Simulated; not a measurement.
# What other settings do to the phonons of GeF2 monolayer (1T)

Which inputs matter for the phonons of GeF2 monolayer (1T), and which break the run?

Main program and level: unnamed code; DFT PBEsol, scalar-relativistic, plane waves, PAW.

## (1) Set-up

The cell holds 3 atoms: 1 Ge and 2 F. Cell: a = 3.537 Å, b = 3.537 Å, c = 27.600 Å, α = 90.0°, β = 90.0°, γ = 120.0°. Vacuum lies along c.

## (2) Zone-centre response

The cell comes from relaxations at this level that are not shown. The zone centre comes first: it holds the modes that light can see, as far as symmetry allows. The response to a homogeneous field gives the Born charges and the dielectric tensor, and its change with displacement the Raman tensors.

input.yaml

```yaml
crystal:
  lattice:
    - [3.5372703465, 0.0, 0.0]
    - [-1.7686351732, 3.0633659801, 0.0]
    - [0.0, 0.0, 27.6]
  atoms:
    - { symbol: Ge, position: [0.0, 0.0, 0.3623188406] }
    - { symbol: F, position: [0.3333333333, 0.6666666667, 0.3974714677] }
    - { symbol: F, position: [0.6666666667, 0.3333333333, 0.3271662134] }
  periodic: [true, true, false]
kpoints:
  mp_grid: { grid: [12, 12, 1] }
hamiltonian:
  xc: pbesol
scf:
  occupations: { method: fixed }
output:
  eigenvalues: true
phonons:
  method: dfpt
  dielectric: true
  raman: true
```

The run is started by

```sh
$ dft run input.yaml --threads 8 --pin off --max-ram 14336MiB --backend cpu --events-out ev --progress --plain --runs-dir out
```

Numbers of over 12 decimals in the logs are rounded to 6 here.

The program printed:

```text
Warning: phonons.dielectric: true without phonons.rigid_motions: the static dielectric tensor ε⁰ will be withheld (ε∞, Z* and the rows of modes are given); for a crystal or a slab, whose only rigid motions are the translations, set phonons.rigid_motions: translations
Warning: crystal.symmetry: narrowed to the stabiliser of the run's FFT grids — unitary ops 12 → 6. A phonons.method: dfpt run fills in the rows of the dynamical matrix that it does not solve by its symmetry operations, which is exact only for operations that map its FFT grids onto themselves: filled in by any other, the frequencies could depend on the order in which like atoms are typed, or, by more than the grids' own error, on where the crystal sits among the grids' points. Excluded: 6 operations. The run can therefore solve more perturbations, solve them on more k-points, or both, and cost more. [rest of the remark cut]
Engine: dft, x86_64-unknown-linux-gnu
Pseudopotentials: kind: paw
Pseudopotential: Ge, paw, valence charge 14, recommended cutoff 420 eV (normal), Ge.paw
Pseudopotential: F, paw, valence charge 7, recommended cutoff 420 eV (normal), F.paw
Functional definition: PBEsol
  exchange = pbesol_x
  correlation = pbesol_c
Crystal: 3 atoms, lattice volume = 299.072 Å³
Basis set: ecut = 420 eV, 5787 PW (Γ), exchange–correlation on 48×48×384 points (8 copies of the dense FFT grid, shifted against one another)
Bands: 18, of which v1, the nominal top of the filled ones, is band 14 counted from 1 (13 counted from 0)
Symmetry: 12 space group operations
k-points: 43 of 144 (irreducible under 2 space group operations, time reversal used)
Non-local potential: Ge, projectors of the file, l = 0: 2, l = 1: 2, l = 2: 3, l = 3: 1
Non-local potential: F, projectors of the file, l = 0: 2, l = 1: 2, l = 2: 1
PAW form: soft (Blöchl's): semilocal exchange-correlation on the pseudo side does not see the compensation charge
PAW frozen core: Ge, regenerated for the run's functional, and the local potential with it (the file was generated under x = pbe(κ = 0.804, μ = 0.219515), c = pbe(β = 0.066725))
PAW frozen core: F, regenerated for the run's functional, and the local potential with it (the file was generated under x = pbe(κ = 0.804, μ = 0.219515), c = pbe(β = 0.066725))
PAW one-centre angular grid: Ge, 590 points (default); XC on 64 Gauss nodes
PAW one-centre angular grid: F, 110 points (default); XC on 64 Gauss nodes
Initial density: superposition of atomic densities (neutral atoms: chi_scale 0, normalization atom), corrected by the library's trained network
Initial wavefunctions: pseudopotential atomic-orbital guess
Functional: x = pbesol(κ = 0.804, μ = 0.123457), c = pbesol(β = 0.046)
SCF iter   1: F=—  HF=-5854.238897 eV  |F-HF|=—  |Δ(HF+E_count)|=         —  Δρ=3.43e-3  dr2=2.72e-2  ethr=1.77e-3  ⟨swp⟩=5.4  Hψ=3538  notcnv=0  defer=83
preconditioner: auto → none  [insulator: Δε(μ)=2.478 eV  Ē_g=19.657 eV  n_scr=16 (ndim 8)  ℏωp=11.4 eV  f_vac=0.827  ε∞_Penn≈1.3]
SCF iter   2: F=—  HF=-5854.238387 eV  |F-HF|=—  |Δ(HF+E_count)|=   5.10e-4  Δρ=1.84e-3  dr2=8.90e-3  ethr=9.71e-5  ⟨swp⟩=3.6  Hψ=1952  notcnv=0  defer=85
SCF iter   3: F=—  HF=-5854.237237 eV  |F-HF|=—  |Δ(HF+E_count)|=   1.15e-3  Δρ=7.01e-4  dr2=1.18e-3  ethr=3.18e-5  ⟨swp⟩=2.2  Hψ=1202  notcnv=0  defer=85
SCF iter   4: F=—  HF=-5854.237933 eV  |F-HF|=—  |Δ(HF+E_count)|=   6.96e-4  Δρ=1.28e-4  dr2=5.25e-5  ethr=4.20e-6  ⟨swp⟩=3.3  Hψ=1590  notcnv=0  defer=85
SCF iter   5: F=—  HF=-5854.237995 eV  |F-HF|=—  |Δ(HF+E_count)|=   6.13e-5  Δρ=3.02e-5  dr2=1.88e-6  ethr=1.88e-7  ⟨swp⟩=2.1  Hψ=1412  notcnv=0  defer=85
SCF iter   6: F=—  HF=-5854.238061 eV  |F-HF|=—  |Δ(HF+E_count)|=   6.64e-5  Δρ=4.86e-6  dr2=4.76e-8  ethr=6.71e-9  ⟨swp⟩=3.2  Hψ=1640  notcnv=0  defer=82
SCF iter   7: F=—  HF=-5854.238061 eV  |F-HF|=—  |Δ(HF+E_count)|=   1.95e-7  Δρ=8.25e-7  dr2=1.21e-9  ethr=1.70e-10  ⟨swp⟩=2.2  Hψ=1399  notcnv=0  defer=82
SCF iter   8: F=-5854.238061 eV  HF=-5854.238061 eV  |F-HF|=1.27e-11  |Δ(HF+E_count)|=  2.51e-10  Δρ=1.19e-7  dr2=2.93e-11  ethr=1.00e-12  ⟨swp⟩=20.1  Hψ=7165  notcnv=0
SCF 1 converged in 8 iterations: F = -5854.238061 eV  dr2 = 2.93e-11
  greatest PAW one-centre occupation: 0.999 electrons in one spin orbital (limit 2), on the Ge atom at site 0 (counted from 0), in its partial waves of l = 2
DFPT response loops at Γ: preconditioner auto → none (the input reference at scf.mixing.eps_inf says where Resta's filter doesn't serve); β = 0.50; Broyden in place of MSR1
── the response to a field inside a basis, on 12×12×1 k-points: an SCF that follows is theirs, and a resumed run solves both again ──
Bands: 15, of which v1, the nominal top of the filled ones, is band 14 counted from 1 (13 counted from 0)
k-points: 42 of 144 (irreducible under 2 space group operations, time reversal used)
Initial density: handed on by an earlier stage of this run
Initial wavefunctions: pseudopotential atomic-orbital guess (no wavefunctions were taken with the density)
Eigensolver: Dense (42 Hₖ)
SCF iter   1: F=—  HF=-5854.236861 eV  |F-HF|=—  |Δ(HF+E_count)|=         —  Δρ=1.83e-4  dr2=2.17e-5  ethr=1.00e-1
preconditioner: auto → none  [insulator: Δε(μ)=2.574 eV  Ē_g=17.464 eV  n_scr=16 (ndim 8)  ℏωp=11.4 eV  f_vac=0.831  ε∞_Penn≈1.4]
SCF iter   2: F=—  HF=-5854.236859 eV  |F-HF|=—  |Δ(HF+E_count)|=   1.69e-6  Δρ=7.57e-5  dr2=1.19e-5  ethr=7.74e-8
SCF iter   3: F=—  HF=-5854.236859 eV  |F-HF|=—  |Δ(HF+E_count)|=   3.72e-7  Δρ=5.26e-5  dr2=2.62e-6  ethr=4.27e-8
SCF iter   4: F=—  HF=-5854.236858 eV  |F-HF|=—  |Δ(HF+E_count)|=   2.05e-7  Δρ=4.96e-6  dr2=2.91e-8  ethr=9.36e-9
SCF iter   5: F=—  HF=-5854.236858 eV  |F-HF|=—  |Δ(HF+E_count)|=   1.84e-8  Δρ=1.28e-6  dr2=1.82e-9  ethr=1.04e-10
SCF iter   6: F=-5854.236858 eV  HF=-5854.236858 eV  |F-HF|=3.73e-11  |Δ(HF+E_count)|=  4.70e-10  Δρ=1.71e-7  dr2=3.24e-11  ethr=6.50e-12
SCF 1 converged in 6 iterations: F = -5854.236858 eV  dr2 = 3.24e-11
DFPT response loops at Γ: mixed as the last ones told, above
DFPT response loops at Γ: mixed as the last ones told, above
DFPT response loops at Γ: mixed as the last ones told, above
SCF converged after 8 iterations
Free energy (F): -5854.238061 eV
Harris-Foulkes:  -5854.238061 eV  (|F-HF|=1.27e-11)
Internal energy: -5854.238061 eV  (E = F + TS)
E sigma→0 (E₀):  -5854.238061 eV
Fermi energy:    -6.676047 eV
--- Per-component energies (eV) ---
  E_band       = -568.041736
  E_kinetic    = 518.486208
  E_local      = -42545.469845  (includes V_loc(G=0)·N_el)
  E_nonlocal   = 559.725289
  E_hartree    = 20795.873741
  E_xc         = -230.910162
  E_vxc        = -265.368598  (∫ρ·V_xc dr)
  E_paw        = -2356.644868  (= ΣΔE_a)
  E_vpaw       = -427.167240  (= ΣTr[D̂ρ^β])
  E_aug_tail   = 0.004525  (compensation charges beyond the density's cutoff)
  E_ewald      = 17403.694229
  E_core_change = 1.002821  (= ΣΔE_core)
  E_smearing   = -0.000000  (= −TS)
  E_closure    = -0.000000  (closes the sum)
  Σ components = -5854.238061   (vs F -5854.238061, Δ=0.00e0)
--- Band table (eV; the first three rows and the last of 43) ---
  k-point 0: bands = [... 10 lower, -10.3534, -10.3534, -9.7119, -8.7788, -4.1549, -0.3044, -0.2808, -0.2808]
  k-point 1: bands = [... 10 lower, -10.2992, -10.2387, -9.6685, -8.5947, -4.0179, -0.6432 (-0.6433°), -0.2220, -0.0769]
  k-point 2: bands = [... 10 lower, -10.2963, -10.1325, -9.6111, -8.1727, -3.6583, -1.1320 (-1.1320°), -0.0658, 0.2457]
  k-point 42: bands = [... 10 lower, -10.5879, -9.8458, -9.6249, -6.8915, -2.0407, -1.6357, -0.1319, 2.4778]
  ° read free of the cell's end (the report's vacuum.weakly_bound_levels)
--- Phonons (Γ-DFPT): 6 representative perturbations + reference, on 43 of 144 k-points (Σ response iterations 25) ---
  ASR residual: 1.097e-4 → 0.000e0 eV/Å²; symmetrization residual: 4.542e-6 eV/Å²
  The last average, over the group as it would stand without the narrowing to the FFT grids, took up to 5.637e-6 eV/Å² of the zone centre's force constants
  ASR residual per site (eV/Å²): 1.10e-4 8.04e-5 7.78e-5
  Γ frequencies (cm⁻¹): -163.60 -163.60 0.00 0.00 0.00 222.10 222.10 261.11 291.50
  ε∞ (high-frequency dielectric tensor):
        1.427090    -0.000000     0.000000
       -0.000000     1.427090    -0.000000
        0.000000    -0.000000     1.093640
  α∞ (the layer's polarisability for a field applied outside it; Å, Gaussian; ε∞ is over the cell's 27.600 Å):
        0.938035    -0.000000     0.000000
       -0.000000     0.938035    -0.000000
        0.000000    -0.000000     0.205664
  ε⁰ (static dielectric tensor): not given — the deck does not say what the cell's rigid motions are, and on a molecule in a box or a wire the rigid rotations would enter the sum over the modes at Γ. For a crystal or a slab, whose only rigid motions are the translations, set phonons.rigid_motions: translations.
  Born effective charges Z* (e; rows j = field, columns β = displacement):
    site 0:
         4.05128   -0.00000    0.00000
        -0.00000    4.05128   -0.00000
        -0.00000    0.00000    0.59094
    site 1:
        -2.02564    0.00000   -0.00000
         0.00000   -2.02564    0.00000
         0.00000   -0.00000   -0.29547
    site 2:
        -2.02564    0.00000   -0.00000
         0.00000   -2.02564    0.00000
         0.00000   -0.00000   -0.29547
  Z* charge neutrality: 4.389e-5 e pre-enforcement
  k-mesh period / interband length: 27.6 Å / 0.73 Å = 37.92 at k = (0.0833, 0.1667, 0.0000), direct gap 4.515 eV — 14 or more, which is no proof of convergence; an axis of the mesh has one division: compare the results on two meshes, or along an axis of vacuum in a longer cell
  Raman tensors (in the event stream and the table raman_tensors.tsv): an entry may err by 1.8e-2 Å², one of the second-order susceptibility by 5.9e-21 pm/V (basis, points and sum rule); their sum over the sites missed zero by 4.441e-16 Å² ahead of its enforcement
  optical modes at Γ without the LO–TO term, one row a degenerate level:
      ω (cm⁻¹)  modes    IR ((D/Å)²/amu)  static Raman (Å⁴/amu)  depolarisation
       -163.60      2            30.3580                 0.0000               —
        222.10      2             0.0000                 2.7616           0.750
        261.11      1             0.0000                 9.3397           0.074
        291.50      1             0.3230                 0.0000               —
```

It took 57 s on 8 threads of Intel Xeon 6975P-C (Granite Rapids), shared host; peak memory 3 GiB.

This step gave:

```yaml
gap_on_the_k_mesh: 2.521 eV
sum_rule_residual_before_enforcement: 1.10e-4 eV/Å²
miss_of_the_charge_sum_rule: 4.39e-5 e
point_group: -3m
area_per_atom: 3.612 Å²
highest_optical_mode_at_the_zone_centre_no_lo_to_term: 291.5 cm⁻¹
lowest_optical_zone_centre_mode: -163.6 cm⁻¹
largest_born_charge_third_of_the_trace: 2.898 e
```

Without the LO-TO term. Patterns of degenerate modes are one choice out of their space. The modes at Γ (shares of kinetic energy by element, %) (negative means imaginary):

```csv
mode,frequency (cm⁻¹),symmetry,Ge %,F %
1,-163.6,Eu,34,66
2,-163.6,Eu,34,66
3,0.0,acoustic,66,34
4,0.0,acoustic,66,34
5,0.0,acoustic,66,34
6,222.1,Eg,0,100
7,222.1,Eg,0,100
8,261.1,A1g,0,100
9,291.5,A2u,34,66
```

Displacements in mode 2 (-163.6 cm⁻¹), the largest set to 1:
```
Ge1  0.00  0.52  0.00
F2   0.00 -1.00  0.00
F3   0.00 -1.00  0.00
```

Displacements in mode 7 (222.1 cm⁻¹), the largest set to 1:
```
Ge1  0.00  0.00  0.00
F2  -0.16  1.00  0.00
F3   0.16 -1.00  0.00
```

Before it was imposed, the acoustic sum rule was missed by 1.1e-4 eV/Å² and the charge sum rule by 4.4e-5 e. Small misses are needed for a sound result but don't prove that mesh and cutoff are converged. The lowest optical mode is imaginary, 163.6i cm⁻¹, so the energy falls along it.

## (3) Phonons on a q mesh

Stability and thermal properties need the whole zone. Linear response on a 6×6×1 q mesh gives force constants as far as a supercell of that size would, and the tensors from the zone-centre run are typed in so that the long-range dipole term is interpolated apart.

input.yaml, the sections that differ from step 2:

```yaml
phonons:
  method: dfpt
  qmesh: [6, 6, 1]
  temperatures: { t_max: 1000, t_step: 50 }
  qpath:
    path:
      - [0.0, 0.0, 0.0]
      - [0.5, 0.0, 0.0]
      - [0.33333333, 0.33333333, 0.0]
      - [0.0, 0.0, 0.0]
    npoints: 10
  isolated: true
  non_analytic_term:
    high_frequency_dielectric_tensor: [[1.4271, 0.0, 0.0], [0.0, 1.4271, 0.0], [0.0, 0.0, 1.0936]]
    born_effective_charges:
      - { species: Ge, tensor: [[4.0513, 0.0, 0.0], [0.0, 4.0513, 0.0], [0.0, 0.0, 0.5909]] }
      - { species: F, tensor: [[-2.0256, 0.0, 0.0], [0.0, -2.0256, 0.0], [0.0, 0.0, -0.2955]] }
      - { species: F, tensor: [[-2.0256, 0.0, 0.0], [0.0, -2.0256, 0.0], [0.0, 0.0, -0.2955]] }
    source: "zone-centre run at this cell"
# crystal, kpoints, hamiltonian, scf, output: as in step 2
```

The program printed:

```text
Warning: phonons: the dynamical matrix that this run interpolates holds no multipole term above the dipole-dipole one, and a site of this crystal is no centre of inversion, so its interpolated transverse optical and acoustic branches and sound speeds can stay off near Gamma, and the density of states and the thermodynamics with them. What a run solves at a wave vector of phonons.qpoints, Gamma apart, where the deck admits one, is free of this, and under fd what a larger phonons.supercell samples
[...]
Crystal: 3 atoms, lattice volume = 299.072 Å³
Basis set: ecut = 420 eV, 5787 PW (Γ), exchange–correlation on 48×48×384 points (8 copies of the dense FFT grid, shifted against one another)
Bands: 18, of which v1, the nominal top of the filled ones, is band 14 counted from 1 (13 counted from 0)
Symmetry: 12 space group operations
k-points: 19 of 144 (irreducible under 6 space group operations, time reversal used)
[...]
SCF iter   1: F=—  HF=-5854.238959 eV  |F-HF|=—  |Δ(HF+E_count)|=         —  Δρ=3.44e-3  dr2=2.74e-2  ethr=1.77e-3  ⟨swp⟩=5.3  Hψ=1566  notcnv=0  defer=37
[...]
SCF iter   9: F=-5854.238061 eV  HF=-5854.238061 eV  |F-HF|=2.18e-11  |Δ(HF+E_count)|=  5.18e-11  Δρ=6.24e-8  dr2=2.88e-12  ethr=1.00e-12  ⟨swp⟩=16.7  Hψ=3064  notcnv=0
SCF 1 converged in 9 iterations: F = -5854.238061 eV  dr2 = 2.88e-12
[...]
NSCF: frozen V_eff on 19 k-points
[...]
DFPT response loops at q = (0, 0, 0) (fractional): preconditioner auto → none (the input reference at scf.mixing.eps_inf says where Resta's filter doesn't serve); β = 0.50; Broyden in place of MSR1
[...]
SCF converged after 9 iterations
Free energy (F): -5854.238061 eV
[...]
Internal energy: -5854.238061 eV  (E = F + TS)
E sigma→0 (E₀):  -5854.238061 eV
Fermi energy:    -6.676055 eV
[...]
--- Band table (eV; the first three rows and the last of 19) ---
  k-point 0: bands = [... 10 lower, -10.3534, -10.3534, -9.7119, -8.7788, -4.1549, -0.3043, -0.2808, -0.2808]
  k-point 1: bands = [... 10 lower, -10.2992, -10.2387, -9.6685, -8.5947, -4.0179, -0.6432 (-0.6433°), -0.2220, -0.0768]
  k-point 2: bands = [... 10 lower, -10.2963, -10.1325, -9.6111, -8.1727, -3.6583, -1.1321 (-1.1321°), -0.0658, 0.2458]
  k-point 18: bands = [... 10 lower, -10.8014, -9.6934, -9.6934, -6.6761, -1.6019, -0.9976, -0.9976, 3.7221]
  ° read free of the cell's end (the report's vacuum.weakly_bound_levels)
--- Phonons (Γ-DFPT): 6 representative perturbations + reference (Σ response iterations 23) ---
  ASR residual: 2.206e-5 → 0.000e0 eV/Å²; symmetrization residual: 4.300e-6 eV/Å²
[...]
ASR residual per site (eV/Å²): 1.53e-5 1.27e-5 2.21e-5
  Γ frequencies (cm⁻¹): -163.60 -163.60 0.00 0.00 0.00 222.10 222.10 261.11 291.50
--- Phonons (arbitrary-q DFPT): 7 irreducible q on the 6×6×1 mesh ---
  q = [0.0000, 0.0000, 0.0000] (star 1, of the zone-centre solve; hermiticity 1.10e-6, symmetrization 2.00e-10, taken by the last average 7.30e-7): -163.60 -163.60 -0.00 -0.00 0.00 222.10 222.10 261.11 291.50
  q = [0.0000, 0.1667, 0.0000] (star 6, 9 solved perturbations on 78 of 144 k-point pairs; hermiticity 5.28e-7, symmetrization 4.57e-9, taken by the last average 3.89e-7): -172.09 -16.46 45.75 78.78 176.99 208.30 248.58 264.66 341.12
[...]
q = [0.1667, 0.1667, 0.0000] (star 6, 6 solved perturbations in 666 linear systems a pass and spin channel, the states on 144 of 144 k-point pairs; hermiticity 5.52e-7, symmetrization 1.52e-10, taken by the last average 5.12e-7): -189.77 -52.22 76.00 119.03 123.40 166.01 240.23 252.33 350.36
[...]
sum rule: each row above includes the acoustic sum rule's correction from the zone centre's row sums; it moved no ω² by more than (0.56 cm⁻¹)²
  mesh force constants: q→R imaginary residual 2.40e-16; ASR residual 2.206e-5 → 0.000e0 eV/Å²; symmetrization residual 4.441e-15 eV/Å²
  interpolated dispersion: 31 rows × 9 modes
  density of states and harmonic sums: on the 24×24×1 q-mesh, interpolated from the force constants of a 6×6×1 supercell (with the dipole–dipole term of supplied tensors)
  largest difference from the sums on the solved wave vectors: F 2.85e-2 eV, S 3.80e-5 and C_V 9.41e-6 eV/K
  zero-point energy: 0.080575 eV/cell   skipped modes (ω ≤ 0): 127, of them read as no rigid motion or as one in doubt: 124 (2.024e0 modes/cell left out, lowest -207.37 cm⁻¹)   left out of the sums: 2.26e-1 of the cell's modes: C_V's classical limit lies that fraction below 3 k_B per atom; for a crystal, a wire or a layer, F and S can be off by more, and a phonons.interpolated_qmesh denser along its periods is the remedy for the sampling
```

Run time: 2.3 min. Hardware: 8 threads; peak memory 2.2 GiB; 17 min of CPU time.

Numbers from this step:

```yaml
sum_rule_residual_before_enforcement: 2.21e-5 eV/Å²
lowest_frequency_on_the_path: -207.4 cm⁻¹
highest_frequency_on_the_path_or_at_a_solved_wavevector: 355.5 cm⁻¹
lowest_mode_on_the_q_mesh_acoustic_modes_at_gamma_apart: -207.4 cm⁻¹
```

Frequencies (cm⁻¹) solved at each irreducible wavevector; negative means imaginary. Frequencies by wavevector, by row:

```csv
q in reciprocal lattice units,star,mode 1,mode 2,mode 3,mode 4,mode 5,mode 6,mode 7,mode 8,mode 9
0 0 0,1,-163.6,-163.6,0,0,0,222.1,222.1,261.1,291.5
0 0.1667 0,6,-172.1,-16.5,45.8,78.8,177,208.3,248.6,264.7,341.1
0 0.3333 0,6,-193.4,-133.9,65.3,84.8,136.2,181,225.9,261.7,349.9
0 -0.5 0,3,-207.4,-205.7,58.1,103.7,153.3,165.8,204.6,279.8,339.4
0.1667 0.1667 0,6,-189.8,-52.2,76,119,123.4,166,240.2,252.3,350.4
0.1667 0.3333 0,12,-204.3,-151.3,60.3,119.9,134.5,148.6,214.1,261.1,341.1
0.3333 0.3333 0,2,-193.7,-94.5,-94.5,66.6,151.6,151.6,229.9,229.9,337.9
```

Symmetry leaves 7 wavevectors to solve. The lowest mode among them, the acoustic zeros apart, lies at q = (0, -0.5, 0) and is imaginary, 207.4i cm⁻¹, so the energy falls along it.

[end of part 1 of 2]

[Logs are printed without paths, hosts, clocks, repeated set-up lines and the standing remarks that a program may print on its own settings, such as how far it seeks lower states.]

[Hosts, paths, dates, database ids (printed as entryN), source tags and the programs' standing remarks are cut or masked in the printed files.]
